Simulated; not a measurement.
## BiAs (buckled honeycomb monolayer): band gap by G0W0 on PBEsol

How far does one-shot GW move the PBEsol gap of BiAs (buckled honeycomb monolayer)?

Program: an electronic-structure code. Level of theory: PBEsol, then G0W0 on it, plane waves, PAW. Results are calculated unless marked as measured.

This is a report of a sequence of runs, with most program output left out.

**1. The starting structure**

The cell holds 2 atoms: 1 As and 1 Bi. Its edges and angles: a = 3.847 Å, b = 3.847 Å, c = 30.100 Å, α = 90.0°, β = 90.0°, γ = 120.0°. Vacuum lies along c.

The start is a generated structure, not a measured one. Spin-orbit coupling is left out unless a step names it. The Coulomb interaction is cut off across the vacuum.

**2. Relaxation**

Gaps follow bond lengths, so the structure is brought to rest first.

This step: DFT, PBEsol, plane waves, PAW; PAW set soft_1.

Input file input.yaml:

```yaml
crystal:
  lattice:
    - [3.847154442, 0.0, 0.0]
    - [-1.923577221, 3.3317334791, 0.0]
    - [0.0, 0.0, 30.1]
  atoms:
    - { symbol: As, position: [0.3333333333, 0.6666666667, 0.4757597097] }
    - { symbol: Bi, position: [0.6666666667, 0.3333333333, 0.5242402903] }
  periodic: [true, true, false]
kpoints:
  mp_grid: { grid: [6, 6, 1] }
hamiltonian:
  xc: pbesol
  pseudopotentials: { kind: paw, paw: { folder: soft_1 }, xc_functional: pbe }
scf:
  occupations: { method: fermi_dirac, width: 0.02 }
relax:
  f_tol: 0.01
  max_steps: 100
  cell: {}
```

Command:

```
> dft run input.yaml --threads 4 --pin off --max-ram 17510MiB --backend cpu --events-out ev --progress --plain --runs-dir out
```

Elapsed: 6.5 s, on 4 threads of Intel Xeon 6975P-C (Granite Rapids), shared host; peak memory 0.66 GiB; 21 s of CPU time.

The steps of the relaxation:

```
step  energy less that of the first step (eV)  largest force component (eV/Å)  volume (Å³)
   1                                   0.0000                          1.3000       385.81
   2                                   0.2756                          2.2144       389.86
   3                                  -0.0857                          0.3054       396.34
   4                                  -0.0923                          0.0440       399.72
   5                                  -0.0929                          0.0103       402.04
   6                                  -0.0929                          0.0044       402.70
  7*                                  -0.0932                          0.0043       402.70
```

Relaxation steps marked * repeat the geometry before them on a plane-wave basis chosen anew for their cell, so energy and pressure can jump there. Relaxation step 2 was tried and not accepted.

Forces are held to the 6 operations that the run works with; a distortion that breaks them can't arise in this run.

```
cell as run  before  after  change
      a (Å)   3.847  3.930  +2.2 %
      b (Å)   3.847  3.930  +2.2 %
```

The atoms that moved most (Å, along periodic axes as changes of fractional coordinates times the final cell, across vacuum about the mean position):

```csv
atom,dx,dy,dz,length
As1,0.000,0.000,-0.043,0.043
Bi2,0.000,0.000,0.043,0.043
```

The relaxed structure:

```xyz
2
Lattice="3.9304 0.0000 0.0000 -1.9652 3.4039 0.0000 0.0000 0.0000 30.1000" Properties=species:S:1:pos:R:3
As    0.0000    2.2692   14.2775
Bi    1.9652    1.1346   15.8225
```

**3. Bands along the symmetry lines**

Levels along a band path, at the cheap level, show where the edges lie and whether the meshes to come will hold them.

The cell differs from the one that the last finished run ended in (c 30.100 → 26.300 Å).

Input file input.yaml:

```yaml
crystal:
  lattice:
    - [3.9304314177, 0.0, 0.0]
    - [-1.9652157088, 3.4038534556, 0.0]
    - [0.0, 0.0, 26.3]
  atoms:
    - { symbol: As, position: [0.3333333333, 0.6666666667, 0.4706278333] }
    - { symbol: Bi, position: [0.6666666667, 0.3333333333, 0.5293721667] }
  periodic: [true, true, false]
kpoints:
  mp_grid: { grid: [6, 6, 1] }
  band_path:
    path:
      - [0, 0, 0]
      - [0.5, 0, 0]
      - [0.3333333333333, 0.3333333333333, 0]
      - [0, 0, 0]
    npoints: 10
hamiltonian:
  xc: pbesol
  pseudopotentials: { kind: paw, paw: { folder: soft_1 }, xc_functional: pbe }
scf:
  occupations: { method: fermi_dirac, width: 0.02 }
  n_extra_bands: 4
output:
  eigenvalues: true
  forces: true
  stress: true
  write_density: true
  write_potential: true
  elf: true
  volumetric_format: npy
```

Wall time 2.1 s (4 threads); peak memory 0.63 GiB.

Numbers from this step:

| Item | Value |
| --- | --- |
| filled bands | 15 |
| gap | 1.118 eV |
| valence top at | Γ |
| conduction bottom at | Γ |
| least direct gap | 1.118 eV |
| cell height | 26.3 Å |
| thickness between outer atoms | 1.545 Å |
| ionisation potential (top face) | 4.297 eV |
| electron affinity (top face) | 3.179 eV |

The gap is direct, at Γ.

The electronic bands at the labelled points (eV, zero at the top of the highest nominally filled band):

```
  point  band 12  band 13  band 14  band 15  band 16  band 17  band 18  band 19
      Γ    -7.77    -0.72     0.00     0.00     1.12     3.30     3.30     4.01
halfway    -8.01    -2.81    -0.97    -0.67     1.29     3.46     3.93     4.82
      M    -9.24    -3.37    -1.68    -1.62     1.61     2.70     3.96     5.51
halfway    -9.38    -3.46    -2.27    -1.68     2.10     3.17     3.45     5.98
      K    -9.82    -3.79    -2.10    -1.96     1.60     3.44     4.06     6.98
halfway    -8.15    -2.82    -1.98    -0.64     2.12     3.04     3.80     5.08
      Γ    -7.77    -0.72     0.00     0.00     1.12     3.30     3.30     4.01
```

ELF in the ca plane at fractional y = 0.333, with atoms of Bi within 0.2 Å of it. It is the smooth field of the valence electrons, not physical close to the nuclei.

Ten even steps from '0' (0.00) to '9' (0.72), each cell a mean:
```
00000000000000001245665556788642000000000000
00000000000000000012444434689974200000000000
00000000000000000001344211579985310000000000
00000000000000000001344221479986310000000000
00000000000000000012444434689974200000000000
00000000000000001235565556788742100000000000
00000000000000024677776555554210000000000000
00000000000000136898876532110000000000000000
00000000000000146898876432110000000000000000
00000000000000124678776544543210000000000000
```
Columns run along c (16.0 Å, from fractional 0.20 to 0.80 of the cell), rows up along a (3.9 Å). Atoms in or near the plane, at fractional coordinates: Bi at (0.53, 0.67).

Electrostatic potential energy in the ca plane at fractional y = 0.333, with atoms of Bi within 0.2 Å of it. With pseudopotentials it is smooth inside the atoms' cores, unlike the true potential.

Values in eV, 6 rows by 16 columns, each cell a mean:
```
  0   0   0   0   0   0  -1  -4 -23 -21  -3  -1   0   0   0   0
  0   0   0   0   0   0   0  -7 -40 -38  -5  -1   0   0   0   0
  0   0   0   0   0   0   0  -6 -38 -36  -4  -1   0   0   0   0
  0   0   0   0   0   0  -1  -4 -14 -13  -2  -1   0   0   0   0
  0   0   0   0   0   0  -2  -6  -4  -3  -1  -1   0   0   0   0
  0   0   0   0   0   0  -2  -5  -4  -4  -1  -1   0   0   0   0
```
Columns run along c (16.0 Å, from fractional 0.20 to 0.80 of the cell; values clipped at the 3rd and 97th percentile), rows up along a (3.9 Å). Atoms in or near the plane, at fractional coordinates: Bi at (0.53, 0.67).

**4. G0W0 on the 6×6×1 mesh**

G0W0 replaces the xc potential by the self-energy, built once from these orbitals. Only a window of levels is corrected, while the sums run over the empty bands that the input names. This step takes PAW set soft_1 files.

This step: G0W0 on PBEsol, plane waves, PAW; PAW set soft_1.

input.yaml, the sections that differ from step 3:

```yaml
kpoints:
  mp_grid: { grid: [6, 6, 1] }
scf:
  occupations: { method: fixed }
  convergence: { dr2_threshold: 1.0e-10 }
gw:
  n_empty_bands: 682
  ecut_chi: 90.0
  qp_bands: [v2, c2]
  qp_kpoints: band_edges
  screening: { model: contour_deformation }
# crystal, hamiltonian: as in step 3
# output: removed
```

The job ended after 3.6 min (4 threads; peak memory 8.3 GiB; 14 min of CPU time).

This step gave:

| Quantity | Value |
| --- | --- |
| bands summed | 697 |
| plane waves in the screening matrix | 611 |
| q-points in the mesh | 36 |
| G0W0 gap on the mesh | 1.830 eV |
| k of the valence top | 0, 0, 0 |
| k of the conduction bottom | 0, 0, 0 |
| starting gap on the mesh | 1.118 eV |
| Z at the valence top | 0.6884 |
| Z at the conduction bottom | 0.7116 |
| least direct G0W0 gap on the computed points | 1.830 eV |

The gap on the mesh goes from 1.12 eV to 1.83 eV, a correction of +0.71 eV. Between the two edge states, bare exchange in place of the xc potential would open the gap by 4.48 eV, and correlation takes back 3.77 eV.

Limits: finite bands, cutoff and mesh; coarse mesh for a sheet; no spin-orbit coupling. v1 is the top filled band, c1 the lowest empty one. Levels before and after the correction, in eV, zero at the valence-band top of each column:

|  | conduction bottom | valence top |
| --- | --- | --- |
| Kohn-Sham | 1.12 | 0.00 |
| G0W0 | 1.83 | 0.00 |

```csv
,level,occupation,energy (eV)
Kohn-Sham,Γ v2-v1,2,0.000
Kohn-Sham,Γ c1,0,1.118
Kohn-Sham,Γ c2,0,3.302
G0W0,Γ v2-v1,2,0.000
G0W0,Γ c1,0,1.830
G0W0,Γ c2,0,4.055
```

The parts of the quasiparticle energy at the two band edges (eV; QP = start + Σx + Σc − Vxc):

```csv
run,edge,start,Σx,Σc,Vxc,Z,QP
G0W0,valence top,-4.77,-15.61,0.67,-14.57,0.69,-5.14
G0W0,conduction bottom,-3.65,-9.10,-3.09,-12.54,0.71,-3.31
```

**5. Spin-orbit coupling**

The many-body steps leave out spin-orbit coupling, so its effect is taken from a two-component run, with twice the bands.

This step: DFT, PBEsol with spin-orbit coupling, plane waves, PAW; PAW set soft_1.

Input file input.yaml:

```yaml
crystal:
  lattice:
    - [3.9304314177, 0.0, 0.0]
    - [-1.9652157088, 3.4038534556, 0.0]
    - [0.0, 0.0, 26.3]
  atoms:
    - { symbol: As, position: [0.3333333333, 0.6666666667, 0.4706278333] }
    - { symbol: Bi, position: [0.6666666667, 0.3333333333, 0.5293721667] }
  periodic: [true, true, false]
kpoints:
  mp_grid: { grid: [6, 6, 1] }
  band_path:
    path:
      - [0, 0, 0]
      - [0.5, 0, 0]
      - [0.3333333333333, 0.3333333333333, 0]
      - [0, 0, 0]
    npoints: 10
hamiltonian:
  xc: pbesol
  pseudopotentials: { kind: paw_fr, paw: { folder: soft_1 }, xc_functional: pbe }
scf:
  occupations: { method: fermi_dirac, width: 0.02 }
  n_extra_bands: 8
magnetization:
  noncollinear: true
  spin_orbit: true
output:
  eigenvalues: true
  forces: true
  stress: true
  write_density: true
  write_potential: true
  elf: true
  volumetric_format: npy
```

Run time: 10 s. Hardware: 4 threads; peak memory 1.4 GiB; 39 s of CPU time.

Numbers from this step:

```yaml
filled_bands: 30
gap: 0.7480 eV
valence_top_at: Γ
conduction_bottom_at: k = (0.300, 0.000, 0.000)
least_direct_gap: 0.7584 eV
cell_height: 26.3 Å
thickness_between_outer_atoms: 1.545 Å
ionisation_potential_top_face: 3.983 eV
electron_affinity_top_face: 3.235 eV
```

The gap stands −0.37 eV against PBEsol, and the conduction bottom moves to (0.300, 0.000, 0.000).

With spin-orbit coupling the PBEsol gap goes from 1.118 eV to 0.748 eV, a change of −0.370 eV, read at the same corners and edge points and on the mesh. Added to the G0W0 gap, 1.830 eV, it gives 1.460 eV.

**6. Outcome**

| Item | Value |
| --- | --- |
| PBEsol gap | 1.12 eV, direct |
| G0W0 gap on the mesh | 1.83 eV, from k = Γ to k = Γ |
| with the spin-orbit change | 1.46 eV |
| GW settings | 6×6×1 mesh, 682 empty bands, screening to 90 eV, PAW set soft_1 files |
| known limits | not at the basis limit; coarse mesh for a sheet |

In words: The correction moves the gap on the mesh from 1.12 eV to 1.83 eV (+0.71 eV): the valence edge shifts by −0.37 eV and the conduction edge by +0.34 eV on the run's own scale; in a sheet such absolute shifts are far from their band limit. Z is 0.69 and 0.71 at the edges. The GW step took 3.6 min, about 103 times the 2.1 s of the PBEsol step. The run is at finite bands, cutoff and mesh; with a second rung (697 bands and 90 eV gave 1.83 eV, 1268 bands and 135 eV 1.84 eV), a line in one over the bands estimates the limit at 1.84 eV on this mesh. The coupling also moves a band edge to another k point, so its change of the gap does not carry over to G0W0 exactly. The mesh in the plane is coarse for a sheet; gap and any exciton binding can still move on denser ones.

[Paths, hosts, dates, memory and timing lines, banners, echoed tables and standing remarks are left out of the program output.]

[Logs are printed without paths, hosts, clocks, repeated set-up lines and the standing remarks that a program may print on its own settings, such as how far it seeks lower states.]

[Runs of the session that timed out or met a known fault of the program may be left out.]

[Cells called generated may have been cut or substituted from an entry of the Crystallography Open Database or the Materials Project.]

[Hosts, paths, dates, database ids (printed as entryN), source tags and the programs' standing remarks are cut or masked in the printed files.]
